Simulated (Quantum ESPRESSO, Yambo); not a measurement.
# A GW chain in Yambo: PbO2 (1T monolayer), part 3 of 3

How does a plane-wave GW calculation on PbO2 (1T monolayer) run from the first input to the gap?

Quantum ESPRESSO 7.5 and Yambo 5.3.0; PBE and many-body steps on it, plane waves. Known limits of the many-body steps: not at the basis limit; exchange with frozen shells missing; no spin-orbit coupling.

So far. Step 3 (Bands along the symmetry lines): The gap is 1.241 eV, as in the run before at this level. Step 4 (Empty states on the mesh, 9×9×1 mesh, 126 bands): On this mesh the gap is 1.245 eV.

**6. Screening and self-energy, 9×9×1 mesh, 126 bands, screening to 108.8 eV**

G0W0 replaces the xc potential by the self-energy, built once from these orbitals. Only a window of levels is corrected, while the sums run over the empty bands that the input names.

This step: G0W0 on PBE, plane waves, norm-conserving pseudopotentials.

Input file gw3.in:

```
HF_and_locXC
gw0
dyson
ppa
em1d
rim_cut
rim_w
RandQpts= 3000000
RandGvec= 100 RL
CUTGeo= "slab z"
RandGvecW= 9 RL
EXXRLvcs= 72 Ry
VXCRLvcs= 288 Ry
Chimod= "HARTREE"
% BndsRnXp
 1 | 126 |
%
NGsBlkXp= 8 Ry
% LongDrXp
 1 | 1 | 0 |
%
% GbndRnge
 1 | 126 |
%
DysSolver= "n"
ExtendOut
PPAPntXp= 27.21138 eV
% QPkrange
 11 | 11 | 12 | 15 |
 1 | 1 | 12 | 15 |
%
```

Launch:

```bash
$ OMP_NUM_THREADS=1 mpirun -n 4 yambo -F gw3.in -J gw3 -C gw3 > gw3.log
```

The log of the run:

```text
 Yambo, version 5.3.0

 [02] CORE Variables Setup
 =========================

  [... cell, symmetries and grids as in the set-up ...]

  [02.05] Energies & Occupations
  ==============================

  [X] === General ===
  [X] Electronic Temperature                        :  0.000000  0.000000 [eV K]
  [X] Bosonic    Temperature                        :  0.000000  0.000000 [eV K]
  [X] Finite Temperature mode                       : no
  [X] El. density                                   :  0.18358E+24 [cm-3]
  [X] Fermi Level                                   : -3.266667 [eV]

  [X] === Gaps and Widths ===
  [X] Conduction Band Min                           :  1.244515 [eV]
  [X] Valence Band Max                              :  0.000000 [eV]
  [X] Filled Bands                                  :  13
  [X] Empty Bands                                   :   14  126
  [X] Direct Gap                                    :  1.604166 [eV]
  [X] Direct Gap localized at k                     :  1
  [X] Indirect Gap                                  :  1.244515 [eV]
  [X] Indirect Gap between kpts                     :  11   1
  [X] Last valence band width                       :  0.359651 [eV]
  [X] 1st conduction band width                     :  2.437372 [eV]

 [03] Transferred momenta grid and indexing
 ==========================================

 IBZ Q-points                                      :  12
 BZ  Q-points                                      :   81

 K/Q-points units:
 rlu = crystal or reduced units; cc = cartesian coordinates; iku = interal k-units

 Q [ 1]         [rlu]:  0.000000  0.000000  0.000000
 Q [ 2]         [rlu]:  0.80102E-17  0.11111       0.0000
 Q [ 3]         [rlu]:  0.16020E-16  0.22222       0.0000
 Q [ 4]         [rlu]:  0.24031E-16  0.33333       0.0000
 Q [ 5]         [rlu]:  0.32041E-16  0.44444       0.0000
 Q [ 6]         [rlu]:  0.111111  0.111111  0.000000
 Q [ 7]         [rlu]:  0.111111  0.222222  0.000000
 Q [ 8]         [rlu]:  0.111111  0.333333  0.000000
 Q [ 9]         [rlu]:  0.111111  0.444444  0.000000
 Q [10]         [rlu]:  0.222222  0.222222  0.000000
 Q [11]         [rlu]:  0.222222  0.333333  0.000000
 Q [12]         [rlu]:  0.333333  0.333333  0.000000

 [04] Coloumb potential Random Integration (RIM)
 ===============================================

 Performing RIM of v_slab

  [04.01] RIM initialization
  ==========================

  * Diagonal components only detected *

  8 x (sBL volume)        :  0.025633 [a.u.]
  sBZ random points       :  3000000
  Points outside the sBZ  :  24000829
  RL volume               :  0.259536 [a.u.]
  Integrated volume       :  0.259527 [a.u.]

  [04.02] RIM integrals
  =====================

  Gamma point sphere radius             :  0.029307 [a.u.]
  Points outside the sphere             :  2398884
  [Int_sBZ(q=0) 1/q^2]*(Vol_sBZ)^(-1/3) =:  7.176830
                                 should be <:  7.795600

  Summary of Coulomb integrals for non-metallic bands |Q|[au] RIM/Bare

  Q [1] 0.100000E-4 0.920626 * Q [2] 0.124814 0.875729
  Q [6] 0.216185 0.976731 * Q [3] 0.249629 0.990875
  Q [7] 0.330228 1.005297 * Q [4] 0.374443 1.007433
  Q [10] 0.432370 1.007958 * Q [8] 0.450025 1.007828
  Q [5] 0.499257 1.007206 * Q [11] 0.544053 1.006530
  Q [9] 0.571971 1.006074 * Q [12] 0.648554 1.004970
  Non-periodic chartesian directions : none
  Optical renormalization            :  26.45617 [au]
  Polarizability dimension           : length

 [05] Coloumb potential CutOffslab
 =================================

 Cut directionsZ
 Slab Cutoff:Z
 Symmetry test passed : yes

 [06] Dipoles
 ============

  [06.01] Setup: observables and procedures
  =========================================

 [07] Dynamic Dielectric Matrix (PPA)
 ====================================

 [WR./gw3//ndb.pp]---------------------------------------------------------------
  Brillouin Zone Q/K grids (IBZ/BZ)                :   12   81   12   81
  RL vectors                                       :  12197 [WF]
  Coulomb cutoff potential                         : slab z
  Electronic Temperature                           :  0.000000 [K]
  Bosonic    Temperature                           :  0.000000 [K]
  PPA    diel. fun.  energies                      : Perdew, Burke & Ernzerhof(X)+Perdew, Burke & Ernzerhof(C)
  wavefunctions                                    : Perdew, Burke & Ernzerhof(X)+Perdew, Burke & Ernzerhof(C)
  Global Gauge                                     : length
  X matrix size                                    :   353
  X band range                                     :    1  126
  X e/h energy range                               : -1.000000 -1.000000 [eV]
  X Time ordering                                  : R
  X Hxc Kernel                                     : HARTREE
  X Drude frequency                                :  0.000000  0.000000
  X poles                                          :  100.0000 [o/o]
  RL vectors in the sum                            :  12197
  [r,Vnl] included                                 : yes
  Field direction                                  :  0.707107E-5  0.707107E-5   0.00000
  BZ energy Double Grid                            : no
  BZ energy DbGd points                            : 0
  BZ Q point size factor                           : -1.000000
  X Optical Averaged directions                    : none

 [08] Local Exchange-Correlation + Non-Local Fock
 ================================================

 [VXC] Plane waves :   78893
 [EXS] Plane waves :   9893

 QP @ state[ 1 ] K range:  1  1
 QP @ state[ 1 ] b range:  12  15
 QP @ state[ 2 ] K range:  11  11
 QP @ state[ 2 ] b range:  12  15

 [xc] Functional : Perdew, Burke & Ernzerhof(X)+Perdew, Burke & Ernzerhof(C)
 [xc] LIBXC used to calculate xc functional
  PP Number of Atomic Species                      :  2
  NLCC RL compoments                               :   78893
  PP Number of Atomic Species                      :  2
  NLCC RL compoments                               :   78893

 [xc] E_xc :  -14.35109 [Ha]
      E_xc :  -28.70218 [Ry]

  Local XC kind (lXC) : Perdew, Burke & Ernzerhof(X)+Perdew, Burke & Ernzerhof(C)
  Non-Local XC kind (nlXC) : Hartree-Fock

  Corrections @ K [1] :  [eV]
 <12|nlXC|12> = -23.82030 -0.33928E-17 <12|lXC|12> = -19.84074 -0.37763E-15
 <13|nlXC|13> = -23.82030 -0.15847E-16 <13|lXC|13> = -19.84074 -0.38946E-29
 <14|nlXC|14> = -15.38952 -0.31236E-17 <14|lXC|14> = -16.80665  0.47204E-16
 <15|nlXC|15> = -8.004174  0.15843E-18 <15|lXC|15> = -11.22043 -0.87636E-28

  Corrections @ K [11] :  [eV]
 <12|nlXC|12> = -24.12073 -0.69124E-17 <12|lXC|12> = -19.26025 -0.37763E-15
 <13|nlXC|13> = -24.60992 -0.93463E-17 <13|lXC|13> = -19.49169 -0.18882E-15
 <14|nlXC|14> = -15.27601  0.14526E-17 <14|lXC|14> = -19.12774 -0.19472E-15
 <15|nlXC|15> = -8.383568  0.39119E-18 <15|lXC|15> = -12.93744 -0.24782E-15

 [09] Dyson equation: Newton solver
 ==================================

  [09.01] RIM-W interpolation
  ===========================

  [WARNING] RIM-W works only for 2D semiconductors with slab cutoff
  Found compatible q grid: 2D
  q_min[ 1 ]:  0.11111      0.40682E-11   0.0000     [rlu]
   0.111111  0.055556  0.000000 [iku]
  q_min[ 2 ]:  0.54961E-11  0.11111       0.0000     [rlu]
   0.92500E-11  0.11111       0.0000     [iku]
  G-vectors :   9
  G-vectors loaded:   61
  Number of interpolated frequencies:  2

  Evaluating coefficients q = 0
  Evaluating coefficients q = 0

  [09.02] RIM-W integrals
  =======================

  8 x (sBL volume)        :  0.025633 [a.u.]
  sBZ random points       :  3000000
  Points outside the sBZ  :  24000829
  RL volume               :  0.259536 [a.u.]
  Integrated volume       :  0.259527 [a.u.]

  [09.03] RIM integrals
  =====================

  Comparison between head Wc = W - v averages: < Wc > [au] RIM-W/RIM

   < -Wc [Q = 1] > 0.161393E-1 0.130752E-4 * < -Wc [Q = 2] > 0.004280 0.004181
   < -Wc [Q = 3] > 0.979658E-3 0.967261E-3 * < -Wc [Q = 4] > 0.358613E-3 0.355318E-3
   < -Wc [Q = 5] > 0.166740E-3 0.165679E-3 * < -Wc [Q = 6] > 0.001369 0.001350
   < -Wc [Q = 7] > 0.496064E-3 0.491327E-3 * < -Wc [Q = 8] > 0.221921E-3 0.220491E-3
   < -Wc [Q = 9] > 0.114933E-3 0.114418E-3 * < -Wc [Q = 10] > 0.248116E-3 0.246590E-3
   < -Wc [Q = 11] > 0.133336E-3 0.132788E-3 * < -Wc [Q = 12] > 0.813661E-4 0.811351E-4

  Comparison between head Wc = W - v averages: < Wc > [au] RIM-W/RIM

   < -Wc [G = 1,G`=0] > 0.161393E-1 0.130752E-4 * < -Wc [G = 2,G`=0] >-0.969251E-3  0.00000
   < -Wc [G = 3,G`=0] >-0.969279E-3  0.00000 * < -Wc [G = 4,G`=0] > 0.290943E-4  0.00000
   < -Wc [G = 5,G`=0] > 0.290973E-4  0.00000 * < -Wc [G = 6,G`=0] > 0.258293E-4  0.00000
   < -Wc [G = 7,G`=0] > 0.258240E-4  0.00000 * < -Wc [G = 8,G`=0] >-0.889689E-5  0.00000
   < -Wc [G = 9,G`=0] >-0.889657E-5  0.00000

 [10] G0W0 (W PPA)
 =================

 [  GW  ] Bands range     :    1  126
 [GW/PPA] G damping       :  0.100000 [eV]

 QP @ state[ 1 ] K range:  1  1
 QP @ state[ 1 ] b range:  12  15
 QP @ state[ 2 ] K range:  11  11
 QP @ state[ 2 ] b range:  12  15

  Sc/G bands                                       :    1  126
  Sc/G damping                                     :  0.100000 ev
  Sc bands terminator                              : no
  Sx RL components                                 :   9893

  QP @ state[ 1 ] K range                          :  1  1
  QP @ state[ 1 ] b range                          :  12  15
  QP @ state[ 2 ] K range                          :  11  11
  QP @ state[ 2 ] b range                          :  12  15
  GF energies kind                                 : Perdew, Burke & Ernzerhof(X)+Perdew, Burke & Ernzerhof(C)
  GF WF`s kind                                     : Perdew, Burke & Ernzerhof(X)+Perdew, Burke & Ernzerhof(C)
  Xs energies kind                                 : Perdew, Burke & Ernzerhof(X)+Perdew, Burke & Ernzerhof(C)
  Xs WF`s kind                                     : Perdew, Burke & Ernzerhof(X)+Perdew, Burke & Ernzerhof(C)

 [14] Game Over & Game summary
```

Numbers from this step:

```yaml
g0w0_gap_on_the_points_computed: 2.590 eV
starting_gap_on_the_mesh: 1.245 eV
k_of_the_valence_top: 0.2222, 0.3333, 0
k_of_the_conduction_bottom: 0, 0, 0
least_direct_g0w0_gap_on_the_computed_points: 2.677 eV
z_at_the_valence_top: 0.7312
z_at_the_conduction_bottom: 0.7773
```

The gap on the mesh goes from 1.24 eV to 2.59 eV, a correction of +1.35 eV.

Limits: finite bands, cutoff and mesh; exchange with frozen shells missing; no spin-orbit coupling. v1 is the top filled band, c1 the lowest empty one. The levels before and after the correction (eV, zero at the valence-band top of each column):

```csv
,conduction bottom,valence top
Kohn-Sham,1.24,0.00
G0W0,2.59,0.00
```

```csv
,level,energy (eV)
Kohn-Sham,Γ v2-v1,-0.360
Kohn-Sham,Γ c1,1.245
Kohn-Sham,Γ c2,5.158
Kohn-Sham,(0.222 0.333 0) v2,-0.215
Kohn-Sham,(0.222 0.333 0) v1,0.000
Kohn-Sham,(0.222 0.333 0) c1,3.534
Kohn-Sham,(0.222 0.333 0) c2,7.975
G0W0,Γ v2-v1,-0.086
G0W0,Γ c1,2.590
G0W0,Γ c2,5.946
G0W0,(0.222 0.333 0) v2,-0.193
G0W0,(0.222 0.333 0) v1,0.000
G0W0,(0.222 0.333 0) c1,5.355
G0W0,(0.222 0.333 0) c2,9.153
```

**7. Where the time went**

Times are wall times on the hardware named with each run, good to a factor of about two.

```csv
step,time,memory (GiB)
ground state,13 s,0.44
bands along the symmetry lines,6.9 s,0.34
empty states on the mesh,29 s,0.68
```

**8. Summary of results**

```yaml
pbe_gap: 1.24 eV, indirect
g0w0_gap_on_the_mesh: 2.59 eV
gw_settings: 9×9×1 mesh, 126 bands, screening to 108.8 eV, Godby-Needs plasmon pole
known_limits: not at the basis limit; exchange with frozen shells missing; no spin-orbit coupling
```

**Reading.** G0W0 moves the gap on the mesh from 1.24 eV to 2.59 eV (+1.35 eV), with Z of 0.73 and 0.78 at the edges. Only 2 of the mesh's irreducible points were corrected, so a valley elsewhere could overtake. The dearest step here is «screening and self-energy». Bands and cutoff are finite, so the gap is not at the basis limit. The miss can reach some tenths of an eV and take either sign; the mesh is an error of its own. In the G0W0 run levels were corrected at 2 k points alone, so a gap called «on the mesh» is the least over those, and an edge elsewhere would be missed. Where an edge is built on 6p states of lead, bismuth or thallium, scalar-relativistic gaps usually stand too wide, by a few tenths to over one eV. The norm-conserving file of at least one element keeps a d shell over frozen s and p shells of the same row. Exchange with those shells is missing from the self-energy, an error of 0.3 to 0.9 eV in cases checked, whose sign depends on which edge lies on those atoms. The many-body steps are scalar-relativistic: spin-orbit coupling is not in them.

[Paths, hosts, dates, memory and timing lines, banners, echoed tables and standing remarks are left out of the program output.]

[Logs are printed without paths, hosts, clocks, repeated set-up lines and the standing remarks that a program may print on its own settings, such as how far it seeks lower states.]

[Runs of the session that timed out or met a known fault of the program may be left out.]

[Hosts, paths, dates, database ids (printed as entryN), source tags and the programs' standing remarks are cut or masked in the printed files.]
